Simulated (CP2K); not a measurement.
# Core excitations of acetonitrile

Where do the core excitations of acetonitrile lie (C K and N K edges), and which settings decide that?

Main program and level: CP2K 2026.2; linear-response TDDFT with core-valence separation, all-electron GAPW.

**1. The starting structure**

Bond lengths: C1–C2 1.462 Å, C2–N3 1.160 Å, C1–H4 1.094 Å, C1–H5 1.094 Å, C1–H6 1.094 Å. Angles: C1–C2–N3 180.0°, C2–C1–H4 110.8°, C2–C1–H5 110.8°, C2–C1–H6 110.8°, H4–C1–H5 108.1°, H4–C1–H6 108.1°, H5–C1–H6 108.1°.

**2. Geometry**

The start structure is a rough guess, built from the bonding pattern.

Contents of run.inp:

```
&GLOBAL
  PROJECT mol
  RUN_TYPE GEO_OPT
  PRINT_LEVEL LOW
  PREFERRED_DIAG_LIBRARY SCALAPACK
&END GLOBAL
&MOTION
  &GEO_OPT
    OPTIMIZER BFGS
    MAX_ITER 60
    MAX_FORCE 6.0E-4
    MAX_DR 6.0E-3
    RMS_DR 3.0E-3
  &END GEO_OPT
&END MOTION
&FORCE_EVAL
  &DFT
    BASIS_SET_FILE_NAME BASIS_MOLOPT_UZH
    POTENTIAL_FILE_NAME POTENTIAL_UZH
    CHARGE 0
    &MGRID
      CUTOFF 320
      REL_CUTOFF 40
    &END MGRID
    &SCF
      EPS_SCF 1.0E-6
      MAX_SCF 60
    &END SCF
    &XC
      &XC_FUNCTIONAL PBE
      &END XC_FUNCTIONAL
    &END XC
  &END DFT
  &SUBSYS
    &CELL
      ABC 11 11 11
      PERIODIC XYZ
    &END CELL
    &TOPOLOGY
      &CENTER_COORDINATES
      &END CENTER_COORDINATES
    &END TOPOLOGY
    &COORD
      C    -0.486200    0.003700   -0.008000
      C     0.975400   -0.007500    0.016100
      N     2.135500   -0.016400    0.035300
      H    -0.869600   -0.759100   -0.692200
      H    -0.893000   -0.197300    0.987500
      H    -0.862100    0.976500   -0.338700
    &END COORD
    &KIND C
      BASIS_SET TZV2P-MOLOPT-PBE-GTH-q4
      POTENTIAL GTH-PBE-q4
    &END KIND
    &KIND N
      BASIS_SET TZV2P-MOLOPT-PBE-GTH-q5
      POTENTIAL GTH-PBE-q5
    &END KIND
    &KIND H
      BASIS_SET TZV2P-MOLOPT-PBE-GTH-q1
      POTENTIAL GTH-PBE-q1
    &END KIND
  &END SUBSYS
&END FORCE_EVAL
```

On the command line:

```console
$ OMP_NUM_THREADS=2 cp2k.psmp -i run.inp -o run.out
```

Numbers of over 12 decimals in the logs are rounded to 6 here.

Output:

```text
 [... set-up and first SCF ...]
    14 DIIS/Diag.  0.14E-05    0.6     0.00000054       -23.0850366388 -8.92E-12
  *** SCF run converged in    14 steps ***
  Electronic density on regular grids:        -16.0000000001       -0.0000000001
  Core density on regular grids:               15.9999999989       -0.0000000011
  Total charge density on r-space grids:       -0.0000000011
  Total charge density g-space grids:          -0.0000000011
  Overlap energy of the core charge distribution:               7.23899e-06
[...]
Total charge density on r-space grids:       -0.0000000007
  Total charge density g-space grids:          -0.0000000007
  Overlap energy of the core charge distribution:               6.62996e-06
  Self energy of the core charge distribution:                -55.729854
  Core Hamiltonian energy:                                     16.917737
  Hartree energy:                                              22.706338
  Exchange-correlation energy:                                 -6.979555
  Total energy:                                               -23.085329
 ENERGY| Total FORCE_EVAL ( QS ) energy [hartree]            -23.085329
```

Elapsed: 3 min, on 2 threads of Arm Neoverse V2, shared host; peak memory 0.74 GiB; 5 min of CPU time.

The optimisation converged. Bond lengths (Å): C1–C2 1.456, C2–N3 1.164, C–H 1.098.

**3. C K edge, PBEh(45%), aug-cc-pVTZ**

One atom of each bonding pattern is excited: C1 (bonded to C and 3 H) and C2 (bonded to C and N).

Contents of run.inp:

```
&GLOBAL
  PROJECT mol
  RUN_TYPE ENERGY
  PRINT_LEVEL LOW
  PREFERRED_DIAG_LIBRARY SCALAPACK
&END GLOBAL
&FORCE_EVAL
  &DFT
    BASIS_SET_FILE_NAME EMSL_BASIS_SETS
    POTENTIAL_FILE_NAME POTENTIAL
    AUTO_BASIS RI_XAS MEDIUM
    CHARGE 0
    &MGRID
      CUTOFF 300
      REL_CUTOFF 50
      NGRIDS 5
    &END MGRID
    &QS
      METHOD GAPW
    &END QS
    &POISSON
      PERIODIC NONE
      PSOLVER WAVELET
    &END POISSON
    &SCF
      SCF_GUESS ATOMIC
      EPS_SCF 1.0E-07
      MAX_SCF 60
    &END SCF
    &XC
      &XC_FUNCTIONAL
        &HYB_GGA_XC_PBEH
          _BETA 0.45
        &END HYB_GGA_XC_PBEH
      &END XC_FUNCTIONAL
      &HF
        FRACTION 0.45
        &MEMORY
          MAX_MEMORY 3000
        &END MEMORY
      &END HF
    &END XC
    &XAS_TDP
      &DONOR_STATES
        DEFINE_EXCITED BY_INDEX
        ATOM_LIST 1 2
        STATE_TYPES 1s 1s
        N_SEARCH 3
        LOCALIZE
      &END DONOR_STATES
      TAMM_DANCOFF T
      N_EXCITED 30
      GRID C 150 200
      &KERNEL
        RI_REGION 3
        &XC_FUNCTIONAL
          &HYB_GGA_XC_PBEH
            _BETA 0.45
          &END HYB_GGA_XC_PBEH
        &END XC_FUNCTIONAL
        &EXACT_EXCHANGE
          FRACTION 0.45
        &END EXACT_EXCHANGE
      &END KERNEL
    &END XAS_TDP
    &LOCALIZE
    &END LOCALIZE
  &END DFT
  &SUBSYS
    &CELL
      ABC 12 12 12
      PERIODIC NONE
    &END CELL
    &TOPOLOGY
      &CENTER_COORDINATES
      &END CENTER_COORDINATES
    &END TOPOLOGY
    &COORD
      C    -0.487175    0.008361   -0.035157
      C     0.964343   -0.020286    0.072303
      N     2.125382   -0.037774    0.155097
      H    -0.831904   -0.750669   -0.749575
      H    -0.948159   -0.193892    0.940421
      H    -0.822488    0.994260   -0.383088
    &END COORD
    &KIND C
      BASIS_SET aug-cc-pVTZ
      POTENTIAL ALL
    &END KIND
    &KIND N
      BASIS_SET aug-cc-pVTZ
      POTENTIAL ALL
    &END KIND
    &KIND H
      BASIS_SET aug-cc-pVTZ
      POTENTIAL ALL
    &END KIND
  &END SUBSYS
&END FORCE_EVAL
```

Output:

```text
[banner, memory and clock lines left out]
 [... set-up lines ...]
 [... banner ...]
 TOTAL NUMBERS AND MAXIMUM NUMBERS
  Total number of            - Atomic kinds:                                   3
                             - Atoms:                                          6
                             - Shell sets:                                    66
                             - Shells:                                        69
                             - Primitive Cartesian functions:                 99
                             - Cartesian basis functions:                    240
                             - Spherical basis functions:                    207
  Maximum angular momentum of the orbital basis functions:                     3
 SCF PARAMETERS         Density guess:                                    ATOMIC
                        max_scf:                                              60
                        max_scf_history:                                       0
                        max_diis:                                              4
                        eps_scf:                                        1.00E-07
                        eps_scf_history:                                0.00E+00
                        eps_diis:                                       1.00E-01
                        eps_eigval:                                     1.00E-05
                        level_shift [a.u.]:                             0.000000
                        Mixing method:                           DIRECT_P_MIXING
                        No outer SCF
 Extrapolation method: initial_guess
 Number of electrons:                                                         22
 Number of occupied orbitals:                                                 11
 Number of molecular orbitals:                                                11
 Number of orbital functions:                                                207
 Number of independent orbital functions:                                    207
 SCF WAVEFUNCTION OPTIMIZATION
  Step     Update method      Time    Convergence         Total energy    Change
     1 P_Mix/Diag. 0.40E+00   13.4     0.28353416      -133.1154200752 -1.33E+02
     2 P_Mix/Diag. 0.40E+00    2.4     0.17928639      -132.8299599316  2.85E-01
     3 P_Mix/Diag. 0.40E+00    2.3     0.11792324      -132.7193290881  1.11E-01
     4 P_Mix/Diag. 0.40E+00    2.4     0.07704351      -132.6761424819  4.32E-02
     5 DIIS/Diag.  0.11E-01    2.4     0.05220205      -132.6588856194  1.73E-02
     6 DIIS/Diag.  0.12E-01    2.4     0.01024316      -132.6457721629  1.31E-02
     7 DIIS/Diag.  0.37E-01    2.4     0.01489816      -132.6449854589  7.87E-04
     8 DIIS/Diag.  0.23E-02    2.4     0.00145977      -132.6458748432 -8.89E-04
     9 DIIS/Diag.  0.16E-02    2.4     0.00063414      -132.6458759612 -1.12E-06
    10 DIIS/Diag.  0.74E-04    2.4     0.00001297      -132.6458774742 -1.51E-06
    11 DIIS/Diag.  0.39E-04    2.4     0.00000625      -132.6458774760 -1.77E-09
    12 DIIS/Diag.  0.17E-04    2.4     0.00000250      -132.6458774764 -4.63E-10
    13 DIIS/Diag.  0.52E-05    2.4     0.00000071      -132.6458774765 -7.39E-11
    14 DIIS/Diag.  0.88E-06    2.4     0.00000025      -132.6458774765 -9.69E-12
    15 DIIS/Diag.  0.28E-06    2.4     0.00000010      -132.6458774765 -7.11E-13
  *** SCF run converged in    15 steps ***
  Electronic density on regular grids:        -16.5259421847        5.4740578153
  Core density on regular grids:               22.0000000000       -0.0000000000
  Hard and soft densities (Lebedev):         -125.1874073448     -119.7133508209
  Total Rho_soft + Rho1_hard - Rho1_soft      -21.9999987085
  Total charge density (r-space):               0.0000012915
  Total Rho_soft + Rho0_soft (g-space):         0.0000012557
  Overlap energy of the core charge distribution:               2.54458e-05
  Self energy of the core charge distribution:               -110.256492
  Core Hamiltonian energy:                                    -20.786168
  Hartree energy:                                              41.925555
  Exchange-correlation energy:                                 -4.319876
  Hartree-Fock Exchange energy:                                -8.077024
  GAPW| Exc from hard and soft atomic rho1:                    -6.232945
  GAPW| local Eh = 1 center integrals:                        -24.898954
  Total energy:                                              -132.645877
  !===========================================================================!
  !                              XAS TDP                                      !
  !    Starting TDDFPT driven X-rays absorption spectroscopy calculations     !
  !===========================================================================!
  # Create and initialize the XAS_TDP environment
 LOCALIZE| The spread relative to a set of orbitals is computed
 LOCALIZE| Orbitals to be localized: Those with index between          1 and        3
 LOCALIZE| Spread defined by the Berry phase operator
 LOCALIZE| Optimal unitary transformation generated by Jacobi algorithm
  XAS_TDP| Reference calculation: Restricted Closed-Shell Kohn-Sham
  XAS_TDP| Tamm-Dancoff Approximation (TDA): On
  XAS_TDP| Transition Dipole Representation: VELOCITY
  XAS_TDP| EPS_PGF_XAS: 1.0E-05 (= EPS_PGF_ORB)
  XAS_TDP| EPS_FILTER: 1.0E-10
  XAS_TDP| Radial Grid(s) Info: Kind,  na,  nr
                                   C, 150, 200
  XAS_TDP| RI Region's Radius:  3.00 Ang
  XAS_TDP| XC Kernel Functional(s) used for the kernel:
 [... set-up lines ...]
  XAS_TDP| Exact Exchange Kernel: Yes
  EXACT_EXCHANGE| Scale: 0.450
  EXACT_EXCHANGE| Potential : Coulomb
  EXACT_EXCHANGE| EPS_SCREENING: 1.0E-08
  XAS_TDP| Overlap matrix occupation:  1.00
  # Localizing core orbitals for better identification
    Spread Functional     sum_in -w_i ln(|z_in|^2)    sum_in w_i(1-|z_in|^2)
                          sum_in w_i(1-|z_in|^2)/n
    Initial Spread (Berry) :                 0.2888809260        0.2885075802
                                             0.0961691934
    Localization by iterative Jacobi rotation
    Localization  for spin   1 converged in      2 iterations
    Spread Functional     sum_in -w_i ln(|z_in|^2)    sum_in w_i(1-|z_in|^2)
                          sum_in w_i(1-|z_in|^2)/n
    Total Spread (Berry) :                   0.2682645077        0.2679512598
                                             0.0893170866
  # Diagonalize localized MOs wrt the KS matrix in the subspace of each excited
    atom for better donor state identification.
  # Assign the relevant subset of the    3  lowest energy MOs to excited atoms
                    Associated    Associated        Distance to   MO spread (Ang^2)
  Spin  MO index    atom index     atom kind    MO center (Ang)   -w_i ln(|z_ij|^2)
     1         2             1             C          7.637E-05           2.761E-02
     1         3             2             C          3.640E-05           2.764E-02
  # Integrating the xc kernel on the atomic grids ...
      Excited atom, natoms in RI_REGION:
                 1                    6
                 2                    6
  # Computing the RI 3-center Coulomb integrals ...
  # Computing the RI 3-center Exchange integrals for batch    1(/   1) of 2 atoms of kind: C
  # Start of calculations for donor state of type 1s for atom   1 of kind C
    The following localized MO(s) have been associated with the donor state(s)
    based on the overlap with the components of a minimal STO basis:
                                             Spin   MO index     overlap(sum)
                                                1          2          1.00232
    The next best overlap for spin 1 is 0.00000 for MO with index    1
    Mulliken population analysis retricted to the associated MO(s) yields:
                                                  Spin  MO index     charge
                                                     1         2      1.003
    Calculations done:
    First singlet XAS excitation energy (eV):                284.474514
  # Start of calculations for donor state of type 1s for atom   2 of kind C
    The following localized MO(s) have been associated with the donor state(s)
    based on the overlap with the components of a minimal STO basis:
                                             Spin   MO index     overlap(sum)
                                                1          3          1.00890
    The next best overlap for spin 1 is 0.00000 for MO with index    1
    Mulliken population analysis retricted to the associated MO(s) yields:
                                                  Spin  MO index     charge
                                                     1         3      1.010
    Calculations done:
    First singlet XAS excitation energy (eV):                282.228785
  !===========================================================================!
  !     End of TDDFPT driven X-rays absorption spectroscopy calculations      !
  !===========================================================================!
 ENERGY| Total FORCE_EVAL ( QS ) energy [hartree]           -132.645877
```

Run time: 60 s. Hardware: 2 threads; peak memory 2.4 GiB; 1.7 min of CPU time.

207 basis functions. The leading line of an atom is its first one with 35 % of the strongest within 2.5 eV of its lowest line over the strength cut. The first lines with a strength over 0.0015, states within 0.01 eV together:

```csv
atom,energy (eV),states,"strength, one atom"
C1 (bonded to C and 3 H),284.73,2,0.0262
,285.95,2,0.0229
,286.60,1,0.0406
,287.28,2,0.0122
,287.77,2,0.0222
,287.92,2,0.0055
,288.28,1,0.0138
C2 (bonded to C and N),282.23,2,0.1157
,286.93,1,0.0063
,287.29,2,0.0100
,288.42,3,0.0055
,289.16,1,0.0030
,289.92,2,0.0024
,291.19,2,0.0153
```

On this uncorrected scale the thresholds (GW2X ionisation energy less its shift, from the run below) lie at C1 287.2 and C2 287.0 eV; lines above them are discretised continuum.

Broadened with Gaussians of full width 0.5 eV, alike atoms added (oscillator strength per eV; rows of zeros left out):

```csv
E (eV),sum,C1,C2
281.50,0.001,0.000,0.001
281.75,0.017,0.000,0.017
282.00,0.121,0.000,0.121
282.25,0.215,0.000,0.215
282.50,0.097,0.000,0.097
282.75,0.011,0.000,0.011
284.25,0.006,0.005,0.000
284.50,0.031,0.030,0.001
284.75,0.051,0.050,0.001
285.00,0.022,0.022,0.000
285.25,0.003,0.003,0.000
285.50,0.005,0.005,0.000
285.75,0.027,0.027,0.000
286.00,0.045,0.043,0.001
286.25,0.039,0.036,0.003
286.50,0.073,0.070,0.003
286.75,0.070,0.060,0.009
287.00,0.042,0.023,0.019
287.25,0.048,0.026,0.022
287.50,0.045,0.033,0.012
287.75,0.054,0.052,0.002
288.00,0.046,0.044,0.001
288.25,0.039,0.032,0.007
288.50,0.025,0.016,0.010
288.75,0.007,0.002,0.004
289.00,0.005,0.001,0.005
289.25,0.006,0.001,0.005
289.50,0.003,0.000,0.002
289.75,0.004,0.001,0.004
290.00,0.010,0.005,0.005
290.25,0.013,0.012,0.001
290.50,0.007,0.007,0.000
290.75,0.005,0.002,0.003
291.00,0.025,0.006,0.018
291.25,0.058,0.030,0.028
291.50,0.049,0.036,0.013
291.75,0.030,0.011,0.019
292.00,0.032,0.003,0.029
292.25,0.021,0.009,0.013
292.50,0.033,0.030,0.002
292.75,0.056,0.054,0.002
```

**4. GW2X correction, C K edge**

Changed: GW2X switched on. The orbitals of the earlier run with this functional and basis are copied in, so most of the SCF is skipped.

run.inp, as its differences from that of step 3:

```diff
@@ -25,3 +25,3 @@
     &SCF
-      SCF_GUESS ATOMIC
+      SCF_GUESS RESTART
       EPS_SCF 1.0E-07
@@ -64,2 +64,4 @@
       &END KERNEL
+      &GW2X
+      &END GW2X
     &END XAS_TDP
```

Output:

```text
 [... SCF ...]
 Total energy:                                              -132.645877
 [...]
  # Start of calculations for donor state of type 1s for atom   1 of kind C
    The following localized MO(s) have been associated with the donor state(s)
    based on the overlap with the components of a minimal STO basis:
                                             Spin   MO index     overlap(sum)
                                                1          2          1.00232
    The next best overlap for spin 1 is 0.00000 for MO with index    1
    Mulliken population analysis retricted to the associated MO(s) yields:
                                                  Spin  MO index     charge
                                                     1         2      1.003
    - GW2X correction for donor MO with spin  1 and MO index    2:
                             iteration                convergence (eV)
                                     1                       12.235553
                                     2                        1.482950
                                     3                        0.010202
                                     4                        0.000000
      Final GW2X shift for this donor MO (eV):   5.342205
    Calculations done:
    First singlet XAS excitation energy (eV):                289.816712
    Ionization potentials for XPS (GW2X):                    292.547703
  # Start of calculations for donor state of type 1s for atom   2 of kind C
    The following localized MO(s) have been associated with the donor state(s)
    based on the overlap with the components of a minimal STO basis:
                                             Spin   MO index     overlap(sum)
                                                1          3          1.00890
    The next best overlap for spin 1 is 0.00000 for MO with index    1
    Mulliken population analysis retricted to the associated MO(s) yields:
                                                  Spin  MO index     charge
                                                     1         3      1.010
    - GW2X correction for donor MO with spin  1 and MO index    3:
                             iteration                convergence (eV)
                                     1                       12.076303
                                     2                        1.712367
                                     3                        0.014995
                                     4                        0.000001
      Final GW2X shift for this donor MO (eV):   5.304967
    Calculations done:
    First singlet XAS excitation energy (eV):                287.533746
    Ionization potentials for XPS (GW2X):                    292.326219
  !===========================================================================!
  !     End of TDDFPT driven X-rays absorption spectroscopy calculations      !
  !===========================================================================!
 ENERGY| Total FORCE_EVAL ( QS ) energy [hartree]           -131.964975
```

Elapsed: 29 s, on 2 threads; peak memory 2.6 GiB.

The closing ENERGY line (-131.965 Ha) differs from the SCF total energy (-132.646 Ha); it is printed after the GW2X step and isn't used here.

Against PBEh(45%) in aug-cc-pVTZ, the leading lines move by +5.34 eV (C1, to 290.07) and +5.30 eV (C2, to 287.53).

```csv
atom,GW2X shift (eV),core ionisation energy (eV),leading line (eV),term value (eV)
C1,5.34,292.55,290.07,2.48
C2,5.30,292.33,287.53,4.80
```

[end of part 1 of 3]

[Banner, clock and machine lines of the logs are left out without a mark of their own.]

[Logs are printed without paths, hosts, clocks, repeated set-up lines and the standing remarks that a program may print on its own settings, such as how far it seeks lower states.]

[Hosts, paths, dates, database ids (printed as entryN), source tags and the programs' standing remarks are cut or masked in the printed files.]
